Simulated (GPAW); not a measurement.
# Work function of 1T-CaI2 monolayer at several levels, part 2 of 2

How far do functional and basis move the work function of 1T-CaI2 monolayer? Where a layer proves gapped, the work function hangs on where the smearing puts the Fermi level, and the band edges take its place.

GPAW 26.7.0; GPAW, PAW setups; layer in a repeated cell with vacuum, relaxation of atoms and in-plane cell (the session's first sound run).

So far, upper work function (eV): step 3 (the slab's potential, PBE, GPAW) 4.29; step 4 (self-consistent run: xc = "vdW-DF2", GPAW, PAW setups, GPAW) 4.64; step 5 (OptPBE vdW: xc = "optPBE-vdW", GPAW, PAW setups, GPAW) 4.35.

### Step 6. Self-consistent run: xc = "revPBE"

Level of this step: GPAW, PAW setups; slab in vacuum (GPAW).

The same geometry under revPBE, to see how far the functional moves the levels against the vacuum.

File run.py:

```python
import json
import numpy as np
from ase import Atoms
from gpaw import GPAW, PW

slab = Atoms(
    ['I', 'Ca', 'I'],
    positions=[
        [2.27271, 1.31215, 7.00000],
        [0.00000, 0.00000, 8.76841],
        [0.00000, 2.62429, 10.53681]],
    cell=[[4.54542, -0.0, 0.0], [-2.27271, 3.93645, 0.0], [0.0, 0.0, 17.5368]],
    pbc=[True, True, False])

slab.calc = GPAW(mode=PW(400), xc='revPBE', kpts={'size': (9, 9, 1), 'gamma': True},
                 occupations={'name': 'fermi-dirac', 'width': 0.05}, nbands='160%',
                 convergence={'density': 1e-05}, maxiter=200,
                 poissonsolver={'dipolelayer': 'xy'},
                 symmetry={'tolerance': 1e-3}, txt='slab.txt')
result = {}
energy = slab.get_potential_energy()
fermi = slab.calc.get_fermi_level()
v = slab.calc.get_electrostatic_potential().mean((0, 1)) - fermi
n = slab.calc.get_pseudo_density().mean((0, 1))
L = slab.cell[2, 2]
z = np.arange(len(v)) * L / len(v)
low, high = slab.positions[:, 2].min(), slab.positions[:, 2].max()
below, above = np.interp([low - 4.8, high + 4.8], z, v)
slopes = [np.interp(x, z, np.gradient(v, z)) for x in (low - 4.8, high + 4.8)]
eps = np.array([[slab.calc.get_eigenvalues(k, s) for k in range(len(slab.calc.get_ibz_k_points()))]
                for s in range(slab.calc.get_number_of_spins())]) - fermi
top, bottom = eps[eps < 0].max(), eps[eps > 0].min()
dipole = slab.get_dipole_moment()[2]
print(f'energy {energy:.4f} eV, Fermi level {fermi:.4f} eV, dipole {dipole:.5f} e A')
print(f'potential 4.8 A off the faces, from the Fermi level: lower {below:.4f} eV, upper {above:.4f} eV')
print(f'slope of the potential there: lower {slopes[0]:.5f}, upper {slopes[1]:.5f} eV/A')
print(f'nearest levels on the mesh: {top:.4f} and {bottom:.4f} eV')
print('magnetic moment', round(slab.get_magnetic_moment(), 3))
result.update(energy=energy, fermi=fermi, dipole=dipole, below=below, above=above, slopes=slopes, edges=[top, bottom],
              z=z.tolist(), v=v.tolist(), n=n.tolist(), positions=slab.positions.tolist(),
              forces=slab.get_forces(apply_constraint=False).tolist(), moments=slab.get_magnetic_moments().tolist())
json.dump(result, open('result.json', 'w'))
```

Started as:

```bash
$ OMP_NUM_THREADS=1 OPENBLAS_NUM_THREADS=1 python run.py
```

Log:

```text
energy -9.3745 eV, Fermi level -0.9564 eV, dipole 0.00032 e A
potential 4.8 A off the faces, from the Fermi level: lower 4.1989 eV, upper 4.1972 eV
slope of the potential there: lower -0.00012, upper 0.00012 eV/A
nearest levels on the mesh: -2.4894 and 1.5514 eV
magnetic moment 0.0
```

Run time: 31 s. Hardware: 1 thread of Arm Neoverse V1, shared host; peak memory 0.21 GiB.

Numbers from this step:

- levels nearest the Fermi level on the mesh: -2.489, 1.551 eV from the Fermi level
- upper work function: 4.197 eV
- lower work function: 4.199 eV
- upper ionisation energy: 6.687 eV

The highest filled level lies 2.49 eV under the Fermi level, so the ionisation energy from the upper face is 4.197 + 2.49 = 6.687 eV, against 6.749 eV in the base run.

### Step 7. Self-consistent run: xc = "LDA"

The same geometry under LDA, to see how far the functional moves the levels against the vacuum.

run.py, as its differences from that of step 6:

```diff
@@ -14,3 +14,3 @@
 
-slab.calc = GPAW(mode=PW(400), xc='revPBE', kpts={'size': (9, 9, 1), 'gamma': True},
+slab.calc = GPAW(mode=PW(400), xc='LDA', kpts={'size': (9, 9, 1), 'gamma': True},
                  occupations={'name': 'fermi-dirac', 'width': 0.05}, nbands='160%',
```

Log:

```text
energy -11.0492 eV, Fermi level -1.3195 eV, dipole 0.00032 e A
potential 4.8 A off the faces, from the Fermi level: lower 4.5411 eV, upper 4.5394 eV
slope of the potential there: lower -0.00011, upper 0.00011 eV/A
nearest levels on the mesh: -2.3984 and 1.3807 eV
magnetic moment 0.0
```

It took 28 s on 1 thread; peak memory 0.2 GiB.

Numbers from this step:

```yaml
dipole_along_the_normal: 3.22e-4 e·Å
levels_nearest_the_fermi_level_on_the_mesh: -2.398, 1.381 eV from the Fermi level
upper_work_function: 4.539 eV
lower_work_function: 4.541 eV
upper_ionisation_energy: 6.938 eV
```

The highest filled level lies 2.40 eV under the Fermi level, so the ionisation energy from the upper face is 4.539 + 2.40 = 6.938 eV, against 6.749 eV in the base run.

### Step 8. Self-consistent run: xc = "RPBE"

The same geometry under RPBE, to see how far the functional moves the levels against the vacuum.

run.py, as its differences from that of step 7:

```diff
@@ -14,3 +14,3 @@
 
-slab.calc = GPAW(mode=PW(400), xc='LDA', kpts={'size': (9, 9, 1), 'gamma': True},
+slab.calc = GPAW(mode=PW(400), xc='RPBE', kpts={'size': (9, 9, 1), 'gamma': True},
                  occupations={'name': 'fermi-dirac', 'width': 0.05}, nbands='160%',
```

Log:

```text
energy -9.3355 eV, Fermi level -0.9414 eV, dipole 0.00032 e A
potential 4.8 A off the faces, from the Fermi level: lower 4.1951 eV, upper 4.1934 eV
slope of the potential there: lower -0.00013, upper 0.00013 eV/A
nearest levels on the mesh: -2.5017 and 1.5625 eV
magnetic moment 0.0
```

Elapsed: 31 s, on 1 thread; peak memory 0.21 GiB.

This step gave:

```yaml
dipole_along_the_normal: 3.18e-4 e·Å
levels_nearest_the_fermi_level_on_the_mesh: -2.502, 1.563 eV from the Fermi level
upper_work_function: 4.193 eV
lower_work_function: 4.195 eV
upper_ionisation_energy: 6.695 eV
```

The electrostatic potential energy of an electron (without an applied field's), less the Fermi level, planar mean by z:

```
z (Å)  electrostatic potential energy of an electron (without an applied field's), less the Fermi level, planar mean (eV)
  0.0                                                                                                                4.19
  0.5                                                                                                                4.20
  1.0                                                                                                                4.20
  1.5                                                                                                                4.20
  2.0                                                                                                                4.20
  2.5                                                                                                                4.19
  3.0                                                                                                                4.19
  3.5                                                                                                                4.19
  4.0                                                                                                                4.19
  4.5                                                                                                                4.17
  5.0                                                                                                                4.07
  5.5                                                                                                                3.65
  6.0                                                                                                                1.85
  6.5                                                                                                               -4.53
  7.0                                                                                                               -12.4
  7.5                                                                                                               -6.21
  8.0                                                                                                               -2.61
  8.5                                                                                                               -6.73
  9.0                                                                                                               -7.14
  9.5                                                                                                               -2.71
 10.0                                                                                                               -5.65
 10.5                                                                                                               -12.5
 11.0                                                                                                               -5.29
 11.5                                                                                                                1.60
 12.0                                                                                                                3.59
 12.5                                                                                                                4.05
 13.0                                                                                                                4.16
 13.5                                                                                                                4.19
 14.0                                                                                                                4.19
 14.5                                                                                                                4.19
 15.0                                                                                                                4.19
 15.5                                                                                                                4.19
 16.0                                                                                                                4.19
 16.5                                                                                                                4.19
 17.0                                                                                                                4.19
```

The highest filled level lies 2.50 eV under the Fermi level, so the ionisation energy from the upper face is 4.193 + 2.50 = 6.695 eV, against 6.749 eV in the base run.

### Step 9. Real-space grid: mode = "fd"

A real-space grid is a second complete basis, so it checks the plane-wave result.

run.py, as its differences from that of step 8:

```diff
@@ -3,3 +3,3 @@
 from ase import Atoms
-from gpaw import GPAW, PW
+from gpaw import GPAW
 
@@ -14,3 +14,3 @@
 
-slab.calc = GPAW(mode=PW(400), xc='RPBE', kpts={'size': (9, 9, 1), 'gamma': True},
+slab.calc = GPAW(mode='fd', h=0.18, xc='PBE', kpts={'size': (9, 9, 1), 'gamma': True},
                  occupations={'name': 'fermi-dirac', 'width': 0.05}, nbands='160%',
```

Log:

```text
energy -9.9795 eV, Fermi level -4.3334 eV, dipole 0.00016 e A
potential 4.8 A off the faces, from the Fermi level: lower 4.3342 eV, upper 4.3325 eV
slope of the potential there: lower -0.00008, upper 0.00008 eV/A
nearest levels on the mesh: -2.4158 and 1.5215 eV
magnetic moment 0.0
```

Run time: 78 s. Hardware: 1 thread; peak memory 0.42 GiB.

Numbers from this step:

* dipole along the normal: 1.64e-4 e·Å
* levels nearest the Fermi level on the mesh: -2.416, 1.521 eV from the Fermi level
* upper work function: 4.333 eV
* lower work function: 4.334 eV
* upper ionisation energy: 6.748 eV

The highest filled level lies 2.42 eV under the Fermi level, so the ionisation energy from the upper face is 4.333 + 2.42 = 6.748 eV, against 6.749 eV in the base run.

### Step 10. Atomic orbitals: mode = "lcao"

Atom-centred orbitals end a few angstrom from the surface, which tests how much the density's tail matters.

run.py, as its differences from that of step 9:

```diff
@@ -14,4 +14,4 @@
 
-slab.calc = GPAW(mode='fd', h=0.18, xc='PBE', kpts={'size': (9, 9, 1), 'gamma': True},
-                 occupations={'name': 'fermi-dirac', 'width': 0.05}, nbands='160%',
+slab.calc = GPAW(mode='lcao', basis='dzp', h=0.18, xc='PBE', kpts={'size': (9, 9, 1), 'gamma': True},
+                 occupations={'name': 'fermi-dirac', 'width': 0.05}, nbands='120%',
                  convergence={'density': 1e-05}, maxiter=200,
```

Log:

```text
energy -9.3795 eV, Fermi level -4.6688 eV, dipole 0.00016 e A
potential 4.8 A off the faces, from the Fermi level: lower 4.6696 eV, upper 4.6679 eV
slope of the potential there: lower -0.00000, upper 0.00000 eV/A
nearest levels on the mesh: -2.0039 and 1.9903 eV
magnetic moment 0.0
```

The job ended after 35 s (1 thread; peak memory 0.27 GiB).

This step gave:

| Item | Value |
| --- | --- |
| levels nearest the Fermi level on the mesh | -2.004, 1.990 eV from the Fermi level |
| upper work function | 4.668 eV |
| lower work function | 4.670 eV |
| upper ionisation energy | 6.672 eV |

Table of electrostatic potential energy of an electron (without an applied field's), less the Fermi level, planar mean by z:

z (Å), electrostatic potential energy of an electron (without an applied field's), less the Fermi level, planar mean (eV) and a bar from the least value:
```
      0.0        4.7 ##############################
      0.5        4.7 ##############################
      1.0        4.7 ##############################
      1.5        4.7 ##############################
      2.0        4.7 ##############################
      2.5        4.7 ##############################
      3.0        4.7 ##############################
      3.5        4.7 ##############################
      4.0        4.7 ##############################
      4.5        4.7 ##############################
      5.0        4.6 ##############################
      5.5        4.2 #############################
      6.0        2.5 ##########################
      6.5       -3.9 ##############
      7.0      -11.9 
      7.5       -5.7 ###########
      8.0       -2.2 ##################
      8.5       -6.3 ##########
      9.0       -6.6 ##########
      9.5       -2.2 ##################
     10.0       -5.2 ############
     10.5      -12.0 
     11.0       -4.7 #############
     11.5        2.2 ##########################
     12.0        4.2 #############################
     12.5        4.6 ##############################
     13.0        4.7 ##############################
     13.5        4.7 ##############################
     14.0        4.7 ##############################
     14.5        4.7 ##############################
     15.0        4.7 ##############################
     15.5        4.7 ##############################
     16.0        4.7 ##############################
     16.5        4.7 ##############################
     17.0        4.7 ##############################
```

The highest filled level lies 2.00 eV under the Fermi level, so the ionisation energy from the upper face is 4.668 + 2.00 = 6.672 eV, against 6.749 eV in the base run.

### Step 11. Cost and result by level

Times are for 1 thread of Arm Neoverse V1, shared host. The series side by side:

```
no.         run  upper ionisation energy (eV)  time  memory (GiB)
  1          pw                         6.749  29 s          0.21
  2     vdW DF2                         7.018  45 s          0.39
  3  optPBE vdW                         6.936  45 s          0.39
  4      revPBE                         6.687  31 s          0.21
  5         LDA                         6.938  28 s           0.2
  6        RPBE                         6.695  31 s          0.21
  7          fd                         6.748  78 s          0.42
  8        lcao                         6.672  35 s          0.27
```

### Step 12. Side by side

Results and costs are gathered.

This step: comparison of work functions, dipole and cost (GPAW 26.7.0).

Ladder, by row:

```
      step  code  work function, upper (eV)  work function, lower (eV)  dipole (e Å)  wall time (s)  peak memory (GiB)  threads
        pw  GPAW                      4.288                       4.29       3.19e-4          28.62               0.21        1
   vdW-DF2  GPAW                      4.639                       4.64       3.18e-4          44.72               0.39        1
optPBE-vdW  GPAW                      4.348                       4.35       3.18e-4          44.68               0.39        1
    revPBE  GPAW                      4.197                      4.199       3.18e-4          30.57               0.21        1
       LDA  GPAW                      4.539                      4.541       3.22e-4           27.7                0.2        1
      RPBE  GPAW                      4.193                      4.195       3.18e-4          30.58               0.21        1
        fd  GPAW                      4.333                      4.334       1.64e-4          77.81               0.42        1
      lcao  GPAW                      4.668                       4.67       1.64e-4          35.19               0.27        1
```

### Step 13. What came out

```
work function, both faces (Fermi level placed in the gap by the smearing)        : 4.29 eV
ionisation energy from the upper face (highest filled level on the mesh)         : 6.75 eV
electron affinity from the upper face (lowest empty Kohn-Sham level on the mesh) : 2.81 eV
dipole along the normal                                                          : 3.2e-4 e Å, near the numerical noise
```

With plane waves and PBE the ionisation energy from the upper face is 6.75 eV and the Kohn-Sham electron affinity 2.81 eV. The levels nearest the Fermi level on the mesh lie 3.94 eV apart, so the slab is gapped there: the smearing puts the Fermi level inside the gap, and from either face the ionisation energy is the work function plus 2.5 eV. Both are Kohn-Sham levels on the mesh, and semilocal gaps are too small, so the affinity tends to come out too large and the ionisation energy too small. Work functions of a gapped slab move with the place of the Fermi level in the gap; over the runs without a planted fault the highest filled level on the mesh lies 6.67 (lcao) to 7.02 eV (vdW-DF2) under the upper vacuum level. With elements this heavy, spin-orbit coupling can move band edges by tenths of an eV. The small printed dipole stands for a step of -3.2 meV from the lower to the upper face, and the probes find -1.7 meV; values this small are near the numerical noise of both. The layer's cell and atoms come from the relaxation; spin-orbit coupling and temperature are left out.

[Logs are printed without paths, hosts, clocks, repeated set-up lines and the standing remarks that a program may print on its own settings, such as how far it seeks lower states.]

[Hosts, paths, dates, database ids (printed as entryN), source tags and the programs' standing remarks are cut or masked in the printed files.]
